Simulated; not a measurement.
# (ZnO)3(SiC)1 [0001] superlattice, started as wurtzite: following an unstable mode, part 2 of 3

Which phase does (ZnO)3(SiC)1 [0001] superlattice, started as wurtzite fall into along its unstable mode, and how much energy does it gain?

DFT PBEsol, scalar-relativistic, plane waves, PAW.

So far. Step 4 (The mode frozen in, largest atomic shift 0.14 Å): The run ends at a pressure of 0.65 GPa, with forces up to 0.35 eV/Å. Step 5 (Energy along the mode, all amplitudes (two of the runs …): The lowest of the steps tried is at 0.14 Å, 6.17 meV/atom below the parent; the bottom of the well need not coincide with a step.

The structure was built from a prototype and need not be the compound's stable phase.

**6. Relaxation from the frozen mode**

Starting from the lowest point found, all atoms and the cell are let go, so that strain and other modes of the same symmetry can join in.

Input file input.yaml:

```yaml
crystal:
  lattice:
    - [3.2503304868, 0.0, 0.0]
    - [-1.6251652434, 2.8148687723, 0.0]
    - [0.0, 0.0, 10.3752977747]
  atoms:
    - { symbol: C, position: [0.6659842825, 0.3319001649, 0.9327406066] }
    - { symbol: O, position: [0.3335217502, 0.6670623868, 0.1958629007] }
    - { symbol: O, position: [0.6676409616, 0.3353795834, 0.4414628158] }
    - { symbol: O, position: [0.357005434, 0.7163836846, 0.6937306598] }
    - { symbol: Si, position: [0.6524963153, 0.3035722393, 0.7649120669] }
    - { symbol: Zn, position: [0.3328721429, 0.6656980575, 0.9954554869] }
    - { symbol: Zn, position: [0.6667817374, 0.3335750091, 0.2403735751] }
    - { symbol: Zn, position: [0.3338146361, 0.6676775165, 0.4854618882] }
kpoints:
  mp_grid: { grid: [12, 12, 4] }
hamiltonian:
  xc: pbesol
scf:
  occupations: { method: methfessel_paxton, width: 0.2 }
output:
  forces: true
  stress: true
  eigenvalues: true
relax:
  adjacent_minimum: "off"
  f_tol: 0.002
  max_steps: 120
  cell: { stress_tol: 0.03 }
```

Started as:

```
> dft run input.yaml --threads 4 --pin off --max-ram 14336MiB --backend cpu --events-out ev --progress --plain --runs-dir out
```

Numbers of over 12 decimals in the logs are rounded to 6 here.

Output:

```text
[...]
Crystal: 8 atoms, lattice volume = 94.926 Å³
Basis set: ecut = 420 eV, 1895 PW (Γ), exchange–correlation on 48×48×144 points (8 copies of the dense FFT grid, shifted against one another)
Bands: 39, of which v1, the nominal top of the filled ones, is band 31 counted from 1 (30 counted from 0)
Symmetry: 1 space group operations
[...]
k-points: 292 of 576 (time reversal used)
[...]
SCF iter   1: F=—  HF=-12391.602280 eV  |F-HF|=—  |Δ(HF+E_count)|=         —  Δρ=1.43e-2  dr2=2.62e-1  ethr=1.77e-3  ⟨swp⟩=5.8  Hψ=49082  notcnv=0
[...]
SCF iter   9: F=-12391.547251 eV  HF=-12391.547251 eV  |F-HF|=7.06e-8  |Δ(HF+E_count)|=   1.04e-8  S|Δr|=    0.00e0  Δρ=1.01e-5  dr2=7.84e-8  ethr=1.61e-10  ⟨swp⟩=10.3  Hψ=50716  notcnv=0
SCF 1 converged in 9 iterations: F = -12391.547251 eV  dr2 = 7.84e-8
[...]
relax step   1: F+E_penalty+E_count = -12391.54725076 eV  Δ(F+E_penalty+E_count) = +0.000e0 eV  max|allowed force component| = 2.567e-1 eV/Å  Δτ_max = 0.0000 Å  P = +0.654 GPa  Ω = 94.926 Å³  (9 SCF iters, dr2 threshold 1.00e-7 eV, accepted)
Crystal: 8 atoms, lattice volume = 95.272 Å³
Basis set: ecut = 420 eV, 1901 PW (Γ), exchange–correlation on 48×48×144 points (8 copies of the dense FFT grid, shifted against one another)
[...]
iter 1 solved again at ethr=1.49e-5 eV; its pass at ethr=3.10e-3 eV (dr2=9.25e-3 eV) is discarded
[...]
SCF iter   6: F=-12391.564276 eV  HF=-12391.564277 eV  |F-HF|=1.42e-7  |Δ(HF+E_count)|=   4.75e-7  S|Δr|=    0.00e0  Δρ=1.70e-5  dr2=2.20e-7  ethr=1.29e-9  ⟨swp⟩=6.4  Hψ=48636  notcnv=0
SCF 2 converged in 6 iterations: F = -12391.564276 eV  dr2 = 2.20e-7
relax step   2: F+E_penalty+E_count = -12391.56427648 eV  Δ(F+E_penalty+E_count) = -1.703e-2 eV  max|allowed force component| = 3.429e-1 eV/Å  Δτ_max = 0.0309 Å  P = +0.240 GPa  Ω = 95.272 Å³  energy of the carried Pulay correction = -1.269e-3 eV  (6 SCF iters, dr2 threshold 8.00e-7 eV, accepted)
Crystal: 8 atoms, lattice volume = 96.012 Å³
Basis set: ecut = 420 eV, 1913 PW (Γ), exchange–correlation on 48×48×144 points (8 copies of the dense FFT grid, shifted against one another)
[...]
SCF iter   7: F=-12391.600296 eV  HF=-12391.600296 eV  |F-HF|=4.56e-7  |Δ(HF+E_count)|=   2.22e-7  S|Δr|=    0.00e0  Δρ=2.92e-5  dr2=5.75e-7  ethr=1.29e-9  ⟨swp⟩=10.2  Hψ=62564  notcnv=0
SCF 3 converged in 7 iterations: F = -12391.600296 eV  dr2 = 5.75e-7
relax step   3: F+E_penalty+E_count = -12391.60029551 eV  Δ(F+E_penalty+E_count) = -3.602e-2 eV  max|allowed force component| = 3.345e-1 eV/Å  Δτ_max = 0.1051 Å  P = -0.022 GPa  Ω = 96.012 Å³  energy of the carried Pulay correction = -3.970e-3 eV  (7 SCF iters, dr2 threshold 8.00e-7 eV, accepted)
[... from here on, the SCF cycles and remarks between the steps are left out ...]
relax step   4: F+E_penalty+E_count = -12391.61311053 eV  Δ(F+E_penalty+E_count) = -1.282e-2 eV  max|allowed force component| = 2.291e-1 eV/Å  Δτ_max = 0.0333 Å  P = -0.077 GPa  Ω = 96.334 Å³  energy of the carried Pulay correction = -5.136e-3 eV  (6 SCF iters, dr2 threshold 8.00e-7 eV, accepted)
relax step   5: F+E_penalty+E_count = -12391.65082613 eV  Δ(F+E_penalty+E_count) = -3.772e-2 eV  max|allowed force component| = 2.920e-1 eV/Å  Δτ_max = 0.1117 Å  P = +0.271 GPa  Ω = 96.382 Å³  energy of the carried Pulay correction = -5.312e-3 eV  (7 SCF iters, dr2 threshold 8.00e-7 eV, accepted)
relax step   6: F+E_penalty+E_count = -12391.73064151 eV  Δ(F+E_penalty+E_count) = -7.982e-2 eV  max|allowed force component| = 5.517e-1 eV/Å  Δτ_max = 0.1921 Å  P = -0.976 GPa  Ω = 96.500 Å³  energy of the carried Pulay correction = -5.738e-3 eV  (7 SCF iters, dr2 threshold 8.00e-7 eV, accepted)
relax step   7: F+E_penalty+E_count = -12391.78515308 eV  Δ(F+E_penalty+E_count) = -5.451e-2 eV  max|allowed force component| = 4.159e-1 eV/Å  Δτ_max = 0.1333 Å  P = +1.928 GPa  Ω = 95.178 Å³  energy of the carried Pulay correction = -9.240e-4 eV  (7 SCF iters, dr2 threshold 8.00e-7 eV, accepted)
relax step   8: F+E_penalty+E_count = -12391.55509031 eV  Δ(F+E_penalty+E_count) = +2.301e-1 eV  max|allowed force component| = 1.560e0 eV/Å  Δτ_max = 0.1958 Å  P = +0.865 GPa  Ω = 97.149 Å³  energy of the carried Pulay correction = -8.076e-3 eV  (8 SCF iters, dr2 threshold 8.00e-7 eV, rejected (line search))
relax step   9: F+E_penalty+E_count = -12391.84649585 eV  Δ(F+E_penalty+E_count) = -6.134e-2 eV  max|allowed force component| = 1.555e-1 eV/Å  Δτ_max = 0.0979 Å  P = -0.007 GPa  Ω = 96.363 Å³  energy of the carried Pulay correction = -5.242e-3 eV  (12 SCF iters, accepted)
relax step  10: F+E_penalty+E_count = -12391.85941019 eV  Δ(F+E_penalty+E_count) = -1.291e-2 eV  max|allowed force component| = 1.945e-1 eV/Å  Δτ_max = 0.0974 Å  P = -0.002 GPa  Ω = 96.205 Å³  energy of the carried Pulay correction = -4.669e-3 eV  (7 SCF iters, dr2 threshold 8.00e-7 eV, accepted)
relax step  11: F+E_penalty+E_count = -12391.85781897 eV  Δ(F+E_penalty+E_count) = +1.591e-3 eV  max|allowed force component| = 5.241e-1 eV/Å  Δτ_max = 0.1476 Å  P = -0.669 GPa  Ω = 95.862 Å³  energy of the carried Pulay correction = -3.422e-3 eV  (7 SCF iters, dr2 threshold 8.00e-7 eV, rejected (line search))
relax step  12: F+E_penalty+E_count = -12391.87071795 eV  Δ(F+E_penalty+E_count) = -1.131e-2 eV  max|allowed force component| = 6.931e-2 eV/Å  Δτ_max = 0.0738 Å  P = -0.058 GPa  Ω = 96.052 Å³  energy of the carried Pulay correction = -4.112e-3 eV  (12 SCF iters, accepted)
relax step  13: F+E_penalty+E_count = -12391.87398422 eV  Δ(F+E_penalty+E_count) = -3.266e-3 eV  max|allowed force component| = 1.622e-2 eV/Å  Δτ_max = 0.0500 Å  P = +0.012 GPa  Ω = 95.851 Å³  energy of the carried Pulay correction = -3.385e-3 eV  (6 SCF iters, dr2 threshold 3.00e-7 eV, accepted)
relax step  14: F+E_penalty+E_count = -12391.87399902 eV  Δ(F+E_penalty+E_count) = -1.481e-5 eV  max|allowed force component| = 2.767e-2 eV/Å  Δτ_max = 0.0050 Å  P = -0.046 GPa  Ω = 95.851 Å³  energy of the carried Pulay correction = -3.384e-3 eV  (6 SCF iters, dr2 threshold 1.64e-8 eV, accepted)
relax step  15: F+E_penalty+E_count = -12391.87408943 eV  Δ(F+E_penalty+E_count) = -9.041e-5 eV  max|allowed force component| = 4.749e-3 eV/Å  Δτ_max = 0.0022 Å  P = -0.005 GPa  Ω = 95.839 Å³  energy of the carried Pulay correction = -3.341e-3 eV  (5 SCF iters, dr2 threshold 4.78e-8 eV, accepted)
relax step  16: F+E_penalty+E_count = -12391.87410627 eV  Δ(F+E_penalty+E_count) = -1.684e-5 eV  max|allowed force component| = 1.780e-3 eV/Å  Δτ_max = 0.0003 Å  P = -0.001 GPa  Ω = 95.835 Å³  energy of the carried Pulay correction = -3.326e-3 eV  (5 SCF iters, dr2 threshold 1.41e-9 eV, accepted)
relax step  17: F+E_penalty+E_count = -12391.92231055 eV  Δ(F+E_penalty+E_count) = -4.820e-2 eV  max|allowed force component| = 1.536e-2 eV/Å  Δτ_max = 0.0000 Å  P = +0.591 GPa  Ω = 95.835 Å³  stress off target by 1.84e0 GPa  SCF on the basis re-selected at this cell (its energy is not comparable with the rows above)  (9 SCF iters)
relax step  18: F+E_penalty+E_count = -12391.93100742 eV  Δ(F+E_penalty+E_count) = -8.697e-3 eV  max|allowed force component| = 1.613e-1 eV/Å  Δτ_max = 0.0558 Å  P = -0.478 GPa  Ω = 96.173 Å³  energy of the carried Pulay correction = -1.209e-3 eV  (6 SCF iters, dr2 threshold 8.00e-7 eV, accepted)
relax step  19: F+E_penalty+E_count = -12391.93481313 eV  Δ(F+E_penalty+E_count) = -3.806e-3 eV  max|allowed force component| = 2.814e-2 eV/Å  Δτ_max = 0.0311 Å  P = -0.039 GPa  Ω = 96.044 Å³  energy of the carried Pulay correction = -7.564e-4 eV  (6 SCF iters, dr2 threshold 8.00e-7 eV, accepted)
relax step  20: F+E_penalty+E_count = -12391.93496946 eV  Δ(F+E_penalty+E_count) = -1.563e-4 eV  max|allowed force component| = 5.848e-3 eV/Å  Δτ_max = 0.0059 Å  P = -0.004 GPa  Ω = 96.022 Å³  energy of the carried Pulay correction = -6.795e-4 eV  (6 SCF iters, dr2 threshold 4.95e-8 eV, accepted)
relax step  21: F+E_penalty+E_count = -12391.93500111 eV  Δ(F+E_penalty+E_count) = -3.166e-5 eV  max|allowed force component| = 3.081e-3 eV/Å  Δτ_max = 0.0016 Å  P = +0.001 GPa  Ω = 96.016 Å³  energy of the carried Pulay correction = -6.579e-4 eV  (7 SCF iters, dr2 threshold 2.14e-9 eV, accepted)
relax step  22: F+E_penalty+E_count = -12391.93500745 eV  Δ(F+E_penalty+E_count) = -6.338e-6 eV  max|allowed force component| = 1.708e-3 eV/Å  Δτ_max = 0.0006 Å  P = -0.001 GPa  Ω = 96.015 Å³  energy of the carried Pulay correction = -6.523e-4 eV  (6 SCF iters, dr2 threshold 5.93e-10 eV, accepted)
relax step  23: F+E_penalty+E_count = -12391.93722153 eV  Δ(F+E_penalty+E_count) = -2.214e-3 eV  max|allowed force component| = 1.924e-3 eV/Å  Δτ_max = 0.0000 Å  P = +0.021 GPa  Ω = 96.015 Å³  stress off target by 1.81e-1 GPa  SCF on the basis re-selected at this cell (its energy is not comparable with the rows above)  (7 SCF iters)
relax step  24: F+E_penalty+E_count = -12391.93751365 eV  Δ(F+E_penalty+E_count) = -2.921e-4 eV  max|allowed force component| = 4.208e-3 eV/Å  Δτ_max = 0.0075 Å  P = +0.018 GPa  Ω = 95.984 Å³  energy of the carried Pulay correction = +1.199e-4 eV  (6 SCF iters, dr2 threshold 8.22e-8 eV, accepted)
relax step  25: F+E_penalty+E_count = -12391.93745607 eV  Δ(F+E_penalty+E_count) = +5.758e-5 eV  max|allowed force component| = 2.101e-3 eV/Å  Δτ_max = 0.0020 Å  P = -0.003 GPa  Ω = 96.001 Å³  energy of the carried Pulay correction = +5.724e-5 eV  (6 SCF iters, dr2 threshold 2.47e-9 eV, accepted)
relax step  26: F+E_penalty+E_count = -12391.93747072 eV  Δ(F+E_penalty+E_count) = -1.465e-5 eV  max|allowed force component| = 1.696e-3 eV/Å  Δτ_max = 0.0004 Å  P = +0.003 GPa  Ω = 95.997 Å³  energy of the carried Pulay correction = +7.120e-5 eV  (7 SCF iters, dr2 threshold 2.76e-10 eV, accepted)
[...]
SCF iter   6: F=-12391.937441 eV  HF=-12391.937441 eV  |F-HF|=3.64e-12  |Δ(HF+E_count)|=  3.09e-11  S|Δr|=    0.00e0  Δρ=7.10e-8  dr2=3.50e-12  ethr=1.00e-12  ⟨swp⟩=6.4  Hψ=51421  notcnv=0
SCF 27 converged in 6 iterations: F = -12391.937441 eV  dr2 = 3.50e-12
relax step  27: F+E_penalty+E_count = -12391.93744088 eV  Δ(F+E_penalty+E_count) = +2.984e-5 eV  max|allowed force component| = 1.659e-3 eV/Å  Δτ_max = 0.0000 Å  P = +0.003 GPa  Ω = 95.997 Å³  stress off target by 1.77e-2 GPa  SCF on the basis re-selected at this cell (its energy is not comparable with the rows above)  (6 SCF iters)
basis re-selected at this cell: Δ(F+E_penalty+E_count) = +2.984e-5 eV, ΔP = -0.000 GPa vs the last step (what re-selecting the basis moved, of the pressure what is left beyond the Pulay correction that the steps carried, after the strain that the cell walked since its last selection, with what the two solves' SCF thresholds leave and, on support functions, any second-order correction that the steps lacked; it is no m [...]
SCF converged after 6 iterations
[...]
Free energy (F): -12391.937441 eV
[...]
Internal energy: -12391.941799 eV  (E = F + TS)
E sigma→0 (E₀):  -12391.938530 eV
Entropy (-TS):   0.004358 eV (0.545 meV/atom)
Fermi energy:    8.959340 eV
[...]
--- Forces (eV/Å), atoms counted from 1 ---
  atom   1  C      0.00010757    -0.00003319    -0.00007641
  atom   2  O     -0.00010995     0.00007510     0.00019305
  atom   3  O     -0.00006131     0.00001458     0.00005915
  atom   4  O     -0.00037124     0.00023429    -0.00165885
  atom   5  Si     0.00037986    -0.00025622     0.00150402
  atom   6  Zn    -0.00006203     0.00003781    -0.00023363
  atom   7  Zn     0.00012452    -0.00007349    -0.00026206
  atom   8  Zn    -0.00000739     0.00000109     0.00047481
  max |Σ_I F_I| component: 7.13e-8 eV/Å
--- Stress (GPa, compression-positive) ---
        0.004832      -0.002966       0.011809
       -0.002964       0.001935      -0.006823
        0.011806      -0.006824       0.000816
  P = ⅓ Tr σ = 0.0025 GPa (0.025 kbar)
--- Band table (eV; the first three rows and the last of 292) ---
  k-point 0: bands = [... 27 lower, 6.7122, 7.2008, 7.2048, 8.7747, 9.5674, 10.1215, 10.9344, 12.4743, ... 4 higher]
  k-point 1: bands = [... 27 lower, 6.7119, 7.2050, 7.5669, 8.8027, 9.3840, 10.1216, 10.9977, 12.4795, ... 4 higher]
  k-point 2: bands = [... 27 lower, 6.7116, 7.2052, 7.8313, 8.8853, 9.1349, 10.1216, 11.0531, 12.4850, ... 4 higher]
  k-point 291: bands = [... 27 lower, 5.8406, 5.9876, 6.1939, 8.7242, 8.9958, 10.6207, 12.9411, 13.3617, ... 4 higher]
--- Relaxed structure (24 steps of the walk, 22 accepted, 3 SCFs on fresh bases) ---
  F+E_penalty+E_count = -12391.93744088 eV   max|allowed force component| = 1.659e-3 eV/Å   (the final SCF, on the basis selected at the relaxed cell)
  cell:  # Å, volume = 95.9974 Å³
    - [3.407246, -0.179385, 0.256817]
    - [-1.858975, 2.861022, -0.256821]
    - [0.819779, -0.473313, 10.276462]
  atoms:
    - { symbol: C, position: [0.746529, 0.257381, 0.940027] }
    - { symbol: O, position: [0.361339, 0.642571, 0.198133] }
    - { symbol: O, position: [0.599247, 0.404695, 0.440373] }
    - { symbol: O, position: [0.218230, 0.785694, 0.692104] }
    - { symbol: Si, position: [0.734341, 0.269583, 0.774516] }
    - { symbol: Zn, position: [0.412591, 0.591309, 0.994175] }
    - { symbol: Zn, position: [0.663510, 0.340413, 0.235255] }
    - { symbol: Zn, position: [0.274329, 0.729603, 0.475418] }
```

Elapsed: 15 min, on 4 threads of Arm Neoverse V1, shared host; peak memory 1.1 GiB.

Relaxation path (22 of 27):

| step | energy less that of the first step (eV) | largest force component (eV/Å) | pressure (GPa) | volume (Å³) |
| --- | --- | --- | --- | --- |
| 1 | 0.0000 | 0.2567 | 0.65 | 94.93 |
| 2 | -0.0170 | 0.3429 | 0.24 | 95.27 |
| 3 | -0.0530 | 0.3345 | -0.02 | 96.01 |
| 5 | -0.1036 | 0.2920 | 0.27 | 96.38 |
| 6 | -0.1834 | 0.5517 | -0.98 | 96.50 |
| 7 | -0.2379 | 0.4158 | 1.93 | 95.18 |
| 8 | -0.0078 | 1.5597 | 0.86 | 97.15 |
| 10 | -0.3122 | 0.1945 | 0.00 | 96.20 |
| 11 | -0.3106 | 0.5241 | -0.67 | 95.86 |
| 12 | -0.3235 | 0.0693 | -0.06 | 96.05 |
| 13 | -0.3267 | 0.0162 | 0.01 | 95.85 |
| 15 | -0.3268 | 0.0047 | 0.00 | 95.84 |
| 16 | -0.3269 | 0.0018 | 0.00 | 95.84 |
| 17* | -0.3751 | 0.0154 | 0.59 | 95.84 |
| 18 | -0.3838 | 0.1613 | -0.48 | 96.17 |
| 20 | -0.3877 | 0.0058 | 0.00 | 96.02 |
| 21 | -0.3877 | 0.0031 | 0.00 | 96.02 |
| 22 | -0.3878 | 0.0017 | 0.00 | 96.02 |
| 23* | -0.3900 | 0.0019 | 0.02 | 96.02 |
| 25 | -0.3902 | 0.0021 | 0.00 | 96.00 |
| 26 | -0.3902 | 0.0017 | 0.00 | 96.00 |
| 27* | -0.3902 | 0.0017 | 0.00 | 96.00 |

Relaxation steps marked * repeat the geometry before them on a plane-wave basis chosen anew for their cell, so energy and pressure can jump there. Other such steps can lie between the rows shown. Relaxation steps 8, 11 were tried and not accepted.

| cell as run | before | after | change |
| --- | --- | --- | --- |
| a (Å) | 3.250 | 3.422 | +5.3 % |
| b (Å) | 3.250 | 3.422 | +5.3 % |
| c (Å) | 10.375 | 10.320 | -0.5 % |
| α (°) | 90.00 | 98.99 | +10.0 % |
| β (°) | 90.00 | 81.01 | -10.0 % |
| γ (°) | 120.00 | 126.19 | +5.2 % |
| volume (Å³/atom) | 11.87 | 12.00 | +1.1 % |

The atoms that moved most (Å, as changes of fractional coordinates times the final cell):

| atom | dx | dy | dz | length |
| --- | --- | --- | --- | --- |
| O4 | -0.603 | 0.224 | -0.070 | 0.647 |
| C1 | 0.419 | -0.231 | 0.115 | 0.492 |
| Zn6 | 0.409 | -0.227 | 0.026 | 0.468 |
| O3 | -0.363 | 0.211 | -0.047 | 0.422 |
| Zn8 | -0.326 | 0.193 | -0.134 | 0.402 |
| Si5 | 0.350 | -0.116 | 0.128 | 0.391 |
| O2 | 0.142 | -0.076 | 0.037 | 0.165 |
| Zn7 | -0.028 | 0.023 | -0.055 | 0.066 |

Numbers from this step:

| Property | Result |
| --- | --- |
| pressure | 0.002528 GPa |
| volume per atom | 12.00 Å³ |

The distorted start has space group P1; the relaxation ends in Cm.

**7. The new phase in its own primitive cell**

The relaxed structure is symmetrised, reduced to its primitive cell and relaxed tightly, as its phonons need.

Input file input.yaml:

```yaml
crystal:
  lattice:
    - [3.051269639, -1.5482507642, 0.0]
    - [3.051269639, 1.5482507642, 0.0]
    - [-1.8081948246, 0.0, 10.1603227221]
  atoms:
    - { symbol: C, position: [0.2534706144, 0.2534706144, 0.9400271751] }
    - { symbol: O, position: [0.638660731, 0.638660731, 0.1981331373] }
    - { symbol: O, position: [0.4007682438, 0.4007682438, 0.4403730027] }
    - { symbol: O, position: [0.781776466, 0.781776466, 0.6921039075] }
    - { symbol: Si, position: [0.2656657451, 0.2656657451, 0.7745156633] }
    - { symbol: Zn, position: [0.5874033039, 0.5874033039, 0.9941746267] }
    - { symbol: Zn, position: [0.3364963204, 0.3364963204, 0.2352546517] }
    - { symbol: Zn, position: [0.7256813378, 0.7256813378, 0.4754178356] }
kpoints:
  mp_grid: { grid: [14, 14, 4] }
hamiltonian:
  xc: pbesol
scf:
  occupations: { method: methfessel_paxton, width: 0.2 }
output:
  forces: true
  stress: true
  eigenvalues: true
relax:
  adjacent_minimum: "off"
  f_tol: 0.001
  max_steps: 60
  cell: { stress_tol: 0.01 }
```

Output:

```text
[...]
Crystal: 8 atoms, lattice volume = 95.997 Å³
Basis set: ecut = 420 eV, 1865 PW (Γ), exchange–correlation on 48×48×144 points (8 copies of the dense FFT grid, shifted against one another)
Bands: 39, of which v1, the nominal top of the filled ones, is band 31 counted from 1 (30 counted from 0)
Symmetry: 2 space group operations
[...]
k-points: 219 of 784 (time reversal used)
[...]
atoms:
    - { symbol: C, position: [0.253377, 0.253377, 0.940030] }
    - { symbol: O, position: [0.638764, 0.638764, 0.198131] }
    - { symbol: O, position: [0.400904, 0.400904, 0.440392] }
    - { symbol: O, position: [0.781775, 0.781775, 0.692133] }
    - { symbol: Si, position: [0.265309, 0.265309, 0.774396] }
    - { symbol: Zn, position: [0.587295, 0.587295, 0.994136] }
    - { symbol: Zn, position: [0.336549, 0.336549, 0.235268] }
    - { symbol: Zn, position: [0.725950, 0.725950, 0.475514] }
[key lines of the parts left out:]
SCF converged after 6 iterations
Free energy (F): -12391.938451 eV
Fermi energy:    8.976041 eV
P = ⅓ Tr σ = 0.0005 GPa (0.005 kbar)
```

Elapsed: 2.7 min, on 4 threads; peak memory 0.9 GiB; 11 min of CPU time.

Little changed from the start: no atom moved by 0.005 Å and no cell edge by 0.1 %.

This step gave:

```yaml
pressure: 5.07e-4 GPa
gap_on_the_k_mesh: 0.04024 eV
direct_gap_on_mesh: 0.04050 eV
```

The largest force component left is 0.65 meV/Å and the pressure is 0.001 GPa, within the tolerances set. The cell now holds 12.00 Å³/atom.

[end of part 2 of 3]

[Logs are printed without paths, hosts, clocks, repeated set-up lines and the standing remarks that a program may print on its own settings, such as how far it seeks lower states.]

[Hosts, paths, dates, database ids (printed as entryN), source tags and the programs' standing remarks are cut or masked in the printed files.]
